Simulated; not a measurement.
**Cs2TcCl6 (started from the K2PtCl6 type) (Fm-3m): Hubbard U and Hund's J by constrained RPA**

Wanted: the parameters of a Hubbard-Kanamori model for Cs2TcCl6 (started from the K2PtCl6 type) (Fm-3m).

Main program and level: unnamed code; non-magnetic LDA, then constrained RPA, plane waves, PAW.

The structure was built from a prototype and need not be the compound's stable phase.

### Step 1. Starting point

Symmetry: Fm-3m, No. 225, cubic system. The conventional cell has a = 9.758 Å, b = 9.758 Å, c = 9.758 Å, α = 90.00°, β = 90.00°, γ = 90.00°. Cs has 12 Cl at 3.45 Å nearest. Nearest to Tc lie 6 Cl at 2.32 Å. Nearest to Cl lie 1 Tc at 2.32 Å and 4 Cs at 3.45 Å. Farther neighbours and most contacts between anions are not listed.

As a file:

```cif
data_structure
_symmetry_space_group_name_H-M 'P 1'
_symmetry_Int_Tables_number 1
_cell_length_a 6.8998
_cell_length_b 6.8998
_cell_length_c 6.8998
_cell_angle_alpha 60.000
_cell_angle_beta 60.000
_cell_angle_gamma 60.000
_cell_volume 232.27
loop_
_atom_site_label
_atom_site_type_symbol
_atom_site_fract_x
_atom_site_fract_y
_atom_site_fract_z
_atom_site_occupancy
Cs1 Cs 0.25000 0.25000 0.25000 1
Cs2 Cs 0.75000 0.75000 0.75000 1
Tc3 Tc 0.00000 0.00000 0.00000 1
Cl4 Cl 0.23797 0.23797 0.76203 1
Cl5 Cl 0.76203 0.76203 0.23797 1
Cl6 Cl 0.23797 0.76203 0.23797 1
Cl7 Cl 0.76203 0.23797 0.76203 1
Cl8 Cl 0.76203 0.23797 0.23797 1
Cl9 Cl 0.23797 0.76203 0.76203 1
```

The structure was relaxed with LDA. The structure type comes from a generator and need not be one that this composition takes. The structure was generated from a model, not taken from a measurement. The runs that relaxed it are not among those shown. The program's search for lower electronic states was switched off, so nothing shows that the state found is the lowest. Spin-orbit coupling is left out unless a step names it. The default PAW set here is soft_2. Its files were made with PBE.

### Step 2. LDA bands and orbital weights

This step: DFT, LDA, plane waves, PAW.

The input, input.yaml:

```yaml
crystal:
  lattice:
    - [0.0, 4.8789073, 4.8789073]
    - [4.8789073, 0.0, 4.8789073]
    - [4.8789073, 4.8789073, 0.0]
  atoms:
    - { symbol: Cs, position: [0.25, 0.25, 0.25] }
    - { symbol: Cs, position: [0.75, 0.75, 0.75] }
    - { symbol: Tc, position: [0.0, 0.0, 0.0] }
    - { symbol: Cl, position: [0.2379682099, 0.2379682099, 0.7620317901] }
    - { symbol: Cl, position: [0.7620317901, 0.7620317901, 0.2379682099] }
    - { symbol: Cl, position: [0.2379682099, 0.7620317901, 0.2379682099] }
    - { symbol: Cl, position: [0.7620317901, 0.2379682099, 0.7620317901] }
    - { symbol: Cl, position: [0.7620317901, 0.2379682099, 0.2379682099] }
    - { symbol: Cl, position: [0.2379682099, 0.7620317901, 0.7620317901] }
kpoints:
  mp_grid: { grid: [4, 4, 4] }
  band_path:
    path:
      - [[0.0, 0.0, 0.0], [0.5, 0.0, 0.5], [0.625, 0.25, 0.625]]
      - [[0.375, 0.375, 0.75], [0.0, 0.0, 0.0], [0.5, 0.5, 0.5], [0.5, 0.25, 0.75], [0.5, 0.0, 0.5]]
    npoints: 10
hamiltonian:
  xc: lda
scf:
  occupations: { method: gaussian, width: 0.08 }
  n_extra_bands: 19
  max_iter: 150
  lower_state_search: "off"
output:
  eigenvalues: true
  forces: true
  stress: true
  fatbands: true
  write_density: true
  write_potential: true
  elf: true
  volumetric_format: npy
```

Launch:

```bash
dft run input.yaml --threads 4 --pin off --max-ram 14745MiB --backend cpu --events-out ev --progress --plain --runs-dir out
```

Numbers of over 12 decimals in the logs are rounded to 6 here.

What it wrote:

```text
scf.n_extra_bands = 19 over 38 filled bands (N_el = 75.0): the run solves 57 bands
Engine: dft, aarch64-unknown-linux-gnu
Pseudopotentials: kind: paw
Pseudopotential: Cs, paw, valence charge 9, recommended cutoff 420 eV (normal), Cs.paw
Pseudopotential: Tc, paw, valence charge 15, recommended cutoff 500 eV (normal), Tc.paw
Pseudopotential: Cl, paw, valence charge 7, recommended cutoff 420 eV (normal), Cl.paw
Functional definition: SPW92
  exchange = slater_x
  correlation = pw_c
Crystal: 9 atoms, lattice volume = 232.272 Å³
Basis set: ecut = 500 eV, 5961 PW (Γ)
Bands: 57, of which v1, the nominal top of the filled ones, is band 38 counted from 1 (37 counted from 0)
Symmetry: 48 space group operations
Space group: Fm-3m (ITA 225), of the structure as read, at distance tolerance 6.1e-5 Å
k-points: 8 of 64
Non-local potential: Cs, projectors of the file, l = 0: 3, l = 1: 2, l = 2: 2, l = 3: 2
Non-local potential: Tc, projectors of the file, l = 0: 3, l = 1: 3, l = 2: 2, l = 3: 2
Non-local potential: Cl, projectors of the file, l = 0: 2, l = 1: 2, l = 2: 2
PAW form: soft (Blöchl's): semilocal exchange-correlation on the pseudo side does not see the compensation charge
PAW frozen core: Cs, regenerated for the run's functional, and the local potential with it (the file was generated under x = pbe(κ = 0.804, μ = 0.219515), c = pbe(β = 0.066725))
PAW frozen core: Tc, regenerated for the run's functional, and the local potential with it (the file was generated under x = pbe(κ = 0.804, μ = 0.219515), c = pbe(β = 0.066725))
PAW frozen core: Cl, regenerated for the run's functional, and the local potential with it (the file was generated under x = pbe(κ = 0.804, μ = 0.219515), c = pbe(β = 0.066725))
PAW one-centre angular grid: Cs, 194 points (default); XC on 64 Gauss nodes
PAW one-centre angular grid: Tc, 590 points (default); XC on 64 Gauss nodes
PAW one-centre angular grid: Cl, 110 points (default); XC on 64 Gauss nodes
Initial density: superposition of atomic densities (chi_scale 0.1, normalization cell, long waves kept (reshape's long-wave potential 0.00 eV rms))
Initial wavefunctions: pseudopotential atomic-orbital guess
Functional: x = slater, c = lda
SCF iter   1: F=—  HF=-22572.869569 eV  |F-HF|=—  |Δ(HF+E_count)|=         —  Δρ=6.97e-2  dr2=2.75e1  ethr=3.10e-3  ⟨swp⟩=6.8  Hψ=2049  notcnv=0  defer=38
preconditioner: auto → Kerker (q_TF=auto, 2.260 Å⁻¹)  [metal: Δε(μ)=0.020 eV  Ē_g=11.991 eV  σ=0.080 eV  W_gap=0.14  n_scr=58 (ndim 8)  ℏωp=19.3 eV  f_vac=0.003  D(μ)=12.98/eV (n_scr^D=136)]
SCF iter   2: F=—  HF=-22569.658519 eV  |F-HF|=—  |Δ(HF+E_count)|=    3.21e0  Δρ=3.73e-2  dr2=9.02e0  ethr=3.10e-3  ⟨swp⟩=2.6  Hψ=699  notcnv=0  defer=101
SCF iter   3: F=—  HF=-22567.683183 eV  |F-HF|=—  |Δ(HF+E_count)|=    1.98e0  Δρ=8.80e-3  dr2=5.91e-1  ethr=3.10e-3  ⟨swp⟩=3.0  Hψ=717  notcnv=0  defer=101
SCF iter   4: F=—  HF=-22567.447164 eV  |F-HF|=—  |Δ(HF+E_count)|=   2.36e-1  Δρ=4.17e-3  dr2=1.06e-1  ethr=7.88e-4  ⟨swp⟩=3.8  Hψ=855  notcnv=0  defer=101
SCF iter   5: F=—  HF=-22567.426472 eV  |F-HF|=—  |Δ(HF+E_count)|=   2.07e-2  Δρ=1.79e-3  dr2=1.98e-2  ethr=1.41e-4  ⟨swp⟩=1.8  Hψ=398  notcnv=0  defer=101
SCF iter   6: F=—  HF=-22567.423245 eV  |F-HF|=—  |Δ(HF+E_count)|=   3.23e-3  Δρ=3.91e-4  dr2=1.05e-3  ethr=2.63e-5  ⟨swp⟩=2.6  Hψ=598  notcnv=0  defer=101
SCF iter   7: F=—  HF=-22567.423263 eV  |F-HF|=—  |Δ(HF+E_count)|=   1.79e-5  Δρ=1.59e-4  dr2=1.91e-4  ethr=1.40e-6  ⟨swp⟩=2.5  Hψ=679  notcnv=0  defer=101
SCF iter   8: F=—  HF=-22567.423268 eV  |F-HF|=—  |Δ(HF+E_count)|=   5.13e-6  Δρ=5.20e-5  dr2=1.17e-5  ethr=2.54e-7  ⟨swp⟩=2.1  Hψ=535  notcnv=0  defer=101
SCF iter   9: F=—  HF=-22567.423158 eV  |F-HF|=—  |Δ(HF+E_count)|=   1.10e-4  Δρ=5.35e-6  dr2=8.89e-8  ethr=1.33e-10  ⟨swp⟩=21.0  Hψ=4429  notcnv=0
SCF iter  10: F=-22567.423158 eV  HF=-22567.423158 eV  |F-HF|=1.80e-9  |Δ(HF+E_count)|=   5.10e-8  Δρ=1.58e-6  dr2=1.44e-8  ethr=1.19e-10  ⟨swp⟩=6.0  Hψ=2347  notcnv=0
SCF 1 converged in 10 iterations: F = -22567.423158 eV  dr2 = 1.44e-8
  greatest PAW one-centre occupation: 0.991 electrons in one spin orbital (limit 2), on the Tc atom at site 2 (counted from 0), in its partial waves of l = 0
NSCF: frozen V_eff on 62 k-points
SCF converged after 10 iterations
Free energy (F): -22567.423158 eV
Harris-Foulkes:  -22567.423158 eV  (|F-HF|=1.80e-9)
Internal energy: -22567.373895 eV  (E = F + TS)
E sigma→0 (E₀):  -22567.398526 eV
Entropy (-TS):   -0.049264 eV (-5.474 meV/atom)
Fermi energy:    5.500266 eV
--- Per-component energies (eV) ---
  E_band       = -423.461112
  E_kinetic    = 1876.228040
  E_local      = -4539.223598  (includes V_loc(G=0)·N_el)
  E_nonlocal   = 540.664169
  E_hartree    = 1567.313457
  E_xc         = -1218.813217
  E_vxc        = -1275.984316  (∫ρ·V_xc dr)
  E_paw        = -16720.802261  (= ΣΔE_a)
  E_vpaw       = -159.766373  (= ΣTr[D̂ρ^β])
  E_aug_tail   = 0.000250  (compensation charges beyond the density's cutoff)
  E_ewald      = -4074.936518
  E_core_change = 2.195784  (= ΣΔE_core)
  E_smearing   = -0.049264  (= −TS)
  E_closure    = -0.000000  (closes the sum)
  Σ components = -22567.423158   (vs F -22567.423158, Δ=0.00e0)
--- Forces (eV/Å), atoms counted from 1 ---
  atom   1  Cs     0.00000000     0.00000000    -0.00000000
  atom   2  Cs     0.00000000    -0.00000000     0.00000000
  atom   3  Tc    -0.00000000     0.00000000    -0.00000000
  atom   4  Cl    -0.00000000     0.00000000     0.00128942
  atom   5  Cl    -0.00000000    -0.00000000    -0.00128942
  atom   6  Cl     0.00000000     0.00128942    -0.00000000
  atom   7  Cl    -0.00000000    -0.00128942     0.00000000
  atom   8  Cl     0.00128942    -0.00000000    -0.00000000
  atom   9  Cl    -0.00128942     0.00000000    -0.00000000
  max |Σ_I F_I| component: 8.96e-18 eV/Å
--- Stress (GPa, compression-positive) ---
        0.017278       0.000000       0.000000
        0.000000       0.017278       0.000000
        0.000000       0.000000       0.017278
  P = ⅓ Tr σ = 0.0173 GPa (0.173 kbar)
--- Band table (eV; the first three rows and the last of 8) ---
  k-point 0: bands = [... 34 lower, 3.8858, 3.8858, 5.3585, 5.3585, 5.3585, 8.5820, 8.5820, 9.9146, ... 15 higher]
  k-point 1: bands = [... 34 lower, 3.7061, 3.7572, 5.3695, 5.4531, 5.4531, 8.3959, 8.3959, 10.4579, ... 15 higher]
  k-point 2: bands = [... 34 lower, 3.5827, 3.5827, 5.3717, 5.5212, 5.5212, 8.2499, 8.2499, 11.4951, ... 15 higher]
  k-point 7: bands = [... 34 lower, 3.5614, 3.5614, 5.4507, 5.4507, 5.7250, 7.7807, 8.3378, 12.0186, ... 15 higher]
```

It took 14 s on 4 threads of Arm Neoverse V2, shared host; peak memory 0.98 GiB.

Reading the cycles: dr2 is the Hartree energy of the density residual (eV), the measure of convergence; HF is the Harris–Foulkes estimate of the energy, which meets the free energy F at convergence.

Numbers from this step:

* pressure: 0.01728 GPa

The electronic bands at the labelled points (eV, zero at the Fermi level):

| point | band 34 | band 35 | band 36 | band 37 | band 38 | band 39 | band 40 | band 41 |
| --- | --- | --- | --- | --- | --- | --- | --- | --- |
| Γ | -1.61 | -1.61 | -1.61 | -0.14 | -0.14 | -0.14 | 3.08 | 3.08 |
| halfway | -1.90 | -1.90 | -1.63 | -0.27 | 0.06 | 0.06 | 2.53 | 3.08 |
| X | -2.16 | -2.16 | -1.64 | -0.37 | 0.23 | 0.23 | 2.01 | 3.08 |
| halfway | -2.25 | -2.14 | -1.68 | -0.32 | 0.20 | 0.21 | 2.07 | 3.03 |
| U | -2.22 | -2.10 | -1.78 | -0.21 | 0.13 | 0.17 | 2.24 | 2.91 |
| jump to K | -2.22 | -2.10 | -1.78 | -0.21 | 0.13 | 0.17 | 2.24 | 2.91 |
| halfway | -1.85 | -1.82 | -1.78 | -0.10 | -0.02 | -0.01 | 2.77 | 2.86 |
| Γ | -1.61 | -1.61 | -1.61 | -0.14 | -0.14 | -0.14 | 3.08 | 3.08 |
| halfway | -1.79 | -1.79 | -1.74 | -0.13 | -0.05 | -0.05 | 2.90 | 2.90 |
| L | -1.93 | -1.92 | -1.92 | -0.13 | 0.02 | 0.02 | 2.75 | 2.75 |
| halfway | -2.06 | -1.98 | -1.92 | -0.07 | -0.02 | 0.12 | 2.50 | 2.80 |
| W | -2.20 | -1.94 | -1.94 | -0.05 | -0.05 | 0.22 | 2.28 | 2.84 |
| halfway | -2.22 | -2.18 | -1.72 | -0.27 | 0.15 | 0.23 | 2.13 | 2.98 |
| X | -2.16 | -2.16 | -1.64 | -0.37 | 0.23 | 0.23 | 2.01 | 3.08 |

Of the projections kept (Tc 4d, Cl 3p), the largest for each band there; the rest of the weight can lie on other orbitals:

| point | band 34 | band 35 | band 36 | band 37 | band 38 | band 39 | band 40 | band 41 |
| --- | --- | --- | --- | --- | --- | --- | --- | --- |
| Γ | Cl 3p 1.00 | Cl 3p 1.00 | Cl 3p 1.00 | Tc 4d 0.66 | Tc 4d 0.66 | Tc 4d 0.66 | Tc 4d 0.50 | Tc 4d 0.50 |
| X | Cl 3p 0.98 | Cl 3p 0.98 | Cl 3p 1.00 | Tc 4d 0.74 | Tc 4d 0.65 | Tc 4d 0.65 | Tc 4d 0.55 | Tc 4d 0.51 |
| U | Cl 3p 0.97 | Cl 3p 0.98 | Cl 3p 0.99 | Tc 4d 0.70 | Tc 4d 0.66 | Tc 4d 0.65 | Tc 4d 0.54 | Tc 4d 0.52 |
| K | Cl 3p 0.97 | Cl 3p 0.98 | Cl 3p 0.99 | Tc 4d 0.70 | Tc 4d 0.66 | Tc 4d 0.65 | Tc 4d 0.54 | Tc 4d 0.52 |
| Γ | Cl 3p 1.00 | Cl 3p 1.00 | Cl 3p 1.00 | Tc 4d 0.66 | Tc 4d 0.66 | Tc 4d 0.66 | Tc 4d 0.50 | Tc 4d 0.50 |
| L | Cl 3p 1.00 | Cl 3p 0.97 | Cl 3p 0.97 | Tc 4d 0.70 | Tc 4d 0.66 | Tc 4d 0.66 | Tc 4d 0.52 | Tc 4d 0.52 |

ELF in the ac plane of the conventional cell at fractional y = 0.000, with atoms of Tc and Cl within 0.2 Å of it. It is the smooth field of the valence electrons, not physical close to the nuclei.

Values, 13 rows by 16 columns, each cell a mean:
```
0.58 0.34 0.63 0.74 0.80 0.73 0.17 0.01 0.02 0.08 0.59 0.83 0.73 0.74 0.31 0.57
0.49 0.31 0.23 0.55 0.62 0.26 0.14 0.40 0.44 0.21 0.17 0.55 0.61 0.30 0.24 0.46
0.66 0.77 0.29 0.04 0.04 0.14 0.69 0.83 0.80 0.78 0.28 0.04 0.04 0.15 0.69 0.74
0.73 0.84 0.36 0.02 0.02 0.20 0.76 0.71 0.60 0.82 0.36 0.02 0.02 0.20 0.77 0.79
0.63 0.38 0.11 0.35 0.41 0.18 0.35 0.61 0.64 0.44 0.15 0.35 0.42 0.15 0.27 0.59
0.05 0.06 0.50 0.84 0.81 0.67 0.26 0.47 0.50 0.28 0.55 0.80 0.84 0.64 0.13 0.05
0.00 0.12 0.67 0.78 0.53 0.77 0.36 0.61 0.55 0.40 0.68 0.60 0.69 0.77 0.24 0.01
0.13 0.07 0.39 0.80 0.82 0.58 0.22 0.39 0.42 0.24 0.46 0.78 0.84 0.55 0.09 0.11
0.74 0.53 0.14 0.21 0.25 0.12 0.45 0.72 0.73 0.57 0.16 0.21 0.26 0.10 0.40 0.72
0.65 0.85 0.40 0.02 0.01 0.23 0.79 0.71 0.59 0.84 0.40 0.02 0.01 0.23 0.80 0.75
0.73 0.70 0.21 0.08 0.11 0.12 0.58 0.81 0.81 0.70 0.19 0.08 0.11 0.12 0.59 0.76
0.41 0.24 0.32 0.69 0.75 0.39 0.10 0.25 0.28 0.11 0.25 0.70 0.74 0.43 0.21 0.38
0.57 0.38 0.67 0.67 0.74 0.76 0.22 0.01 0.01 0.10 0.64 0.81 0.62 0.76 0.34 0.61
```
Columns run along a (9.8 Å), rows up along c (9.8 Å), edges of the conventional cell, whose origin can differ from the input's. Atoms in or near the plane, at fractional coordinates: Tc at (0.00, 0.00), Tc at (0.50, 0.50), Cl at (0.00, 0.24), Cl at (0.50, 0.74), Cl at (0.50, 0.26), Cl at (0.00, 0.76), Cl at (0.24, 0.00), Cl at (0.74, 0.50), Cl at (0.76, 0.00), Cl at (0.26, 0.50).

Valence density in the ac plane of the conventional cell at fractional y = 0.000, with atoms of Tc and Cl within 0.2 Å of it. It is the smooth field of the valence electrons, not physical close to the nuclei.

Ten steps, logarithmic in the rise over the least value, from '_' (0.0 e/Å³) to '@' (7.0 e/Å³), each cell a mean:
```
@@@@**==**********==..__________..::++********++++%%@@
%%**==--==++****==::..____________::==++****++==--++##
++==--::::--==--::..____........__..::--==----::::--==
**++--::..........__..::--==----................--==++
****++--..________..::==++****++--..__________::==****
--**++--..________..--++**++****==::__________::==**++
****++--..________..--++**++****==::__________::==****
++++--....________..::==******++--....________..::==++
::::........::::::..::--==++++==::..::::::::......::::
______..::--==++==--::--++++++==----====++==::..______
______..--++******++==++%%@@%%**====********==::______
______..==****==****++**@@@@@@%%++++**++==**++::..____
______..==**********==**@@@@@@%%++++********++::..____
______..--==****++==--==##%%##++--==++****++--::______
....____..::--==--::::--==++==--::::----==--::..__....
==--::..__..........::==++**++==--................----
**++==::..________..--++********==::__________..--++**
++**++--..________..--++**--****==::__________::==****
++**++--..________..--++********==::__________::==****
****==::..________..::--++++++==::..________..::--++**
++==--::..::::::........::::::::......::::::::..::==++
++++--::--==++==--::..____________..::==++====----==++
@@%%++==++******++--..____________::==********====##%%
@@@@**++****==****==..__________..--++**==++**++++%%@@
```
Columns run along a (9.8 Å), rows up along c (9.8 Å), edges of the conventional cell, whose origin can differ from the input's. Atoms in or near the plane, at fractional coordinates: Tc at (0.00, 0.00), Tc at (0.50, 0.50), Cl at (0.00, 0.24), Cl at (0.50, 0.74), Cl at (0.50, 0.26), Cl at (0.00, 0.76), Cl at (0.24, 0.00), Cl at (0.74, 0.50), Cl at (0.76, 0.00), Cl at (0.26, 0.50).

[end of part 1 of 3]

[Paths, hosts, dates, memory and timing lines, banners, echoed tables and standing remarks are left out of the program output.]

[Logs are printed without paths, hosts, clocks, repeated set-up lines and the standing remarks that a program may print on its own settings, such as how far it seeks lower states.]

[Runs of the session that timed out or met a known fault of the program may be left out.]

[Hosts, paths, dates, database ids (printed as entryN), source tags and the programs' standing remarks are cut or masked in the printed files.]
